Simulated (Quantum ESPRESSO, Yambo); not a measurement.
# PbO2 (1T monolayer): G0W0 on several meshes in Yambo, part 2 of 2

How does the mesh move the gap of PbO2 (1T monolayer)?

Quantum ESPRESSO 7.5 and Yambo 5.3.0; PBE and many-body steps on it, plane waves. Known limits of the many-body steps: not at the basis limit; exchange with frozen shells missing; no spin-orbit coupling.

So far. Step 4 (9×9×1): The gap on the mesh goes from 1.24 eV to 2.62 eV, a correction of +1.38 eV. Step 5 (Empty states on the mesh, 6×6×1 mesh, 65 bands): On this mesh the gap is 1.247 eV.

## Step 6: Conversion and set-up

This step: Yambo 5.3.0; conversion and set-up on PBE, plane waves, norm-conserving pseudopotentials.

Run with:

```sh
$ (cd o/x.save; p2y > p2y.log; mv SAVE ../..); yambo > setup.log
```

What it wrote:

```text
 Yambo, version 5.3.0

 [02] CORE Variables Setup
 =========================

  [02.01] Unit cells
  ==================

  Cell kind             :  HCP
  Atoms in the cell     :  Pb  O
  number of Pb atoms    :  1
  number of O  atoms    :  2

  List of atomic masses
  Mass of Pb    :  207.2000
  Mass of O     :  15.99900

  List of atomic coordinates    : [cc]
  Pb1       :   0.00000   0.00000  13.22808  order 1
  O1       : -0.13396E-09   3.7289       15.243      order 2
  O2       :   3.22933   1.86445  11.21326  order 3

[...]
BZ  Q-points                                      :   36

 K/Q-points units:
 rlu = crystal or reduced units; cc = cartesian coordinates; iku = interal k-units

 Q [1]          [rlu]:  0.000000  0.000000  0.000000
 Q [2]          [rlu]:  0.12015E-16  0.16667       0.0000
 Q [3]          [rlu]:  0.24031E-16  0.33333       0.0000
 Q [4]          [rlu]: -0.36046E-16 -0.50000       0.0000
 Q [5]          [rlu]:  0.166667  0.166667  0.000000
 Q [6]          [rlu]:  0.166667  0.333333  0.000000
 Q [7]          [rlu]:  0.333333  0.333333  0.000000

  [03.01] X indexes
  =================

   [03.01.01] Sigma indexes
   ========================

 [06] Game Over & Game summary
```

## Step 7: 6×6×1

This step: G0W0 on PBE, plane waves, norm-conserving pseudopotentials.

Input file gw10.in:

```
HF_and_locXC
gw0
dyson
ppa
em1d
rim_cut
rim_w
RandQpts= 3000000
RandGvec= 100 RL
CUTGeo= "slab z"
RandGvecW= 9 RL
EXXRLvcs= 72 Ry
VXCRLvcs= 288 Ry
Chimod= "HARTREE"
% BndsRnXp
 1 | 65 |
%
NGsBlkXp= 6.5 Ry
% LongDrXp
 1 | 1 | 0 |
%
% GbndRnge
 1 | 65 |
%
DysSolver= "n"
ExtendOut
PPAPntXp= 27.21138 eV
% QPkrange
 6 | 6 | 12 | 15 |
 1 | 1 | 12 | 15 |
%
```

Run with:

```sh
$ OMP_NUM_THREADS=1 mpirun -n 4 yambo -F gw10.in -J gw10 -C gw10 > gw10.log
```

What it wrote:

```text
 Yambo, version 5.3.0

 [02] CORE Variables Setup
 =========================

  [... cell, symmetries and grids as in the set-up ...]

  [02.05] Energies & Occupations
  ==============================

  [X] === General ===
  [X] Electronic Temperature                        :  0.000000  0.000000 [eV K]
  [X] Bosonic    Temperature                        :  0.000000  0.000000 [eV K]
  [X] Finite Temperature mode                       : no
  [X] El. density                                   :  0.18358E+24 [cm-3]
  [X] Fermi Level                                   : -3.268845 [eV]

  [X] === Gaps and Widths ===
  [X] Conduction Band Min                           :  1.246693 [eV]
  [X] Valence Band Max                              :  0.000000 [eV]
  [X] Filled Bands                                  :  13
  [X] Empty Bands                                   :   14   65
  [X] Direct Gap                                    :  1.604166 [eV]
  [X] Direct Gap localized at k                     :  1
  [X] Indirect Gap                                  :  1.246693 [eV]
  [X] Indirect Gap between kpts                     :   6   1
  [X] Last valence band width                       :  0.357473 [eV]
  [X] 1st conduction band width                     :  2.437372 [eV]

 [03] Transferred momenta grid and indexing
 ==========================================

 IBZ Q-points                                      :   7
 BZ  Q-points                                      :   36

 K/Q-points units:
 rlu = crystal or reduced units; cc = cartesian coordinates; iku = interal k-units

 Q [1]          [rlu]:  0.000000  0.000000  0.000000
 Q [2]          [rlu]:  0.12015E-16  0.16667       0.0000
 Q [3]          [rlu]:  0.24031E-16  0.33333       0.0000
[...]
RL volume               :  0.259536 [a.u.]
  Integrated volume       :  0.259527 [a.u.]

  [09.03] RIM integrals
  =====================

  Comparison between head Wc = W - v averages: < Wc > [au] RIM-W/RIM

   < -Wc [Q = 1] > 0.249613E-1 0.180137E-4 * < -Wc [Q = 2] > 0.004593 0.004397
   < -Wc [Q = 3] > 0.825246E-3 0.807864E-3 * < -Wc [Q = 4] > 0.270306E-3 0.266955E-3
   < -Wc [Q = 5] > 0.001209 0.001180 * < -Wc [Q = 6] > 0.389209E-3 0.384330E-3
   < -Wc [Q = 7] > 0.181070E-3 0.179815E-3

  Comparison between head Wc = W - v averages: < Wc > [au] RIM-W/RIM

   < -Wc [G = 1,G`=0] > 0.249613E-1 0.180137E-4 * < -Wc [G = 2,G`=0] >-0.002054 0.000000
   < -Wc [G = 3,G`=0] >-0.002054 0.000000 * < -Wc [G = 4,G`=0] > 0.105415E-3  0.00000
   < -Wc [G = 5,G`=0] > 0.105431E-3  0.00000 * < -Wc [G = 6,G`=0] > 0.314407E-4  0.00000
   < -Wc [G = 7,G`=0] > 0.314220E-4  0.00000 * < -Wc [G = 8,G`=0] >-0.225413E-4  0.00000
   < -Wc [G = 9,G`=0] >-0.225397E-4  0.00000

 [10] G0W0 (W PPA)
 =================

 [  GW  ] Bands range     :    1   65
 [GW/PPA] G damping       :  0.100000 [eV]

 QP @ state[ 1 ] K range:  1  1
 QP @ state[ 1 ] b range:  12  15
 QP @ state[ 2 ] K range:   6   6
 QP @ state[ 2 ] b range:  12  15

  Sc/G bands                                       :    1   65
  Sc/G damping                                     :  0.100000 ev
  Sc bands terminator                              : no
  Sx RL components                                 :   9893

  QP @ state[ 1 ] K range                          :  1  1
  QP @ state[ 1 ] b range                          :  12  15
  QP @ state[ 2 ] K range                          :   6   6
  QP @ state[ 2 ] b range                          :  12  15
  GF energies kind                                 : Perdew, Burke & Ernzerhof(X)+Perdew, Burke & Ernzerhof(C)
  GF WF`s kind                                     : Perdew, Burke & Ernzerhof(X)+Perdew, Burke & Ernzerhof(C)
  Xs energies kind                                 : Perdew, Burke & Ernzerhof(X)+Perdew, Burke & Ernzerhof(C)
  Xs WF`s kind                                     : Perdew, Burke & Ernzerhof(X)+Perdew, Burke & Ernzerhof(C)

 [14] Game Over & Game summary
```

Numbers from this step:

```
G0W0 gap on the points computed              : 2.674 eV
starting gap on the mesh                     : 1.247 eV
k of the valence top                         : 0.1667, 0.3333, 0
k of the conduction bottom                   : 0, 0, 0
least direct G0W0 gap on the computed points : 2.789 eV
Z at the valence top                         : 0.7266
Z at the conduction bottom                   : 0.7738
```

Against G0W0 in Yambo (9×9×1 mesh, 65 bands, screening to 88.4 eV, Godby-Needs plasmon pole), the gap moves by +0.054 eV.

## Step 8: Side by side

| run | mesh | bands | screening cutoff (eV) | DFT gap (eV) | gap on the mesh (eV) | direct (eV) |
| --- | --- | --- | --- | --- | --- | --- |
| 9×9×1 | 9×9×1 | 65 | 88.4 | 1.245 | 2.620 | 2.742 |
| 6×6×1 | 6×6×1 | 65 | 88.4 | 1.247 | 2.674 | 2.789 |

## Step 9: Summary of results

| Item | Value |
| --- | --- |
| 9×9×1 | 2.620 eV |
| 6×6×1 | 2.674 eV |
| known limits | not at the basis limit; exchange with frozen shells missing; no spin-orbit coupling |

**Reading.** 6×6×1: +0.054 eV against 9×9×1. Bands and cutoff are finite, so the gap is not at the basis limit. The miss can reach some tenths of an eV and take either sign; the mesh is an error of its own. In the G0W0 runs levels were corrected at 2 k points alone, so a gap called «on the mesh» is the least over those, and an edge elsewhere would be missed. Where an edge is built on 6p states of lead, bismuth or thallium, scalar-relativistic gaps usually stand too wide, by a few tenths to over one eV. The norm-conserving file of at least one element keeps a d shell over frozen s and p shells of the same row. Exchange with those shells is missing from the self-energy, an error of 0.3 to 0.9 eV in cases checked, whose sign depends on which edge lies on those atoms. The many-body steps are scalar-relativistic: spin-orbit coupling is not in them.

[Paths, hosts, dates, memory and timing lines, banners, echoed tables and standing remarks are left out of the program output.]

[Logs are printed without paths, hosts, clocks, repeated set-up lines and the standing remarks that a program may print on its own settings, such as how far it seeks lower states.]

[Runs of the session that timed out or met a known fault of the program may be left out.]

[Hosts, paths, dates, database ids (printed as entryN), source tags and the programs' standing remarks are cut or masked in the printed files.]
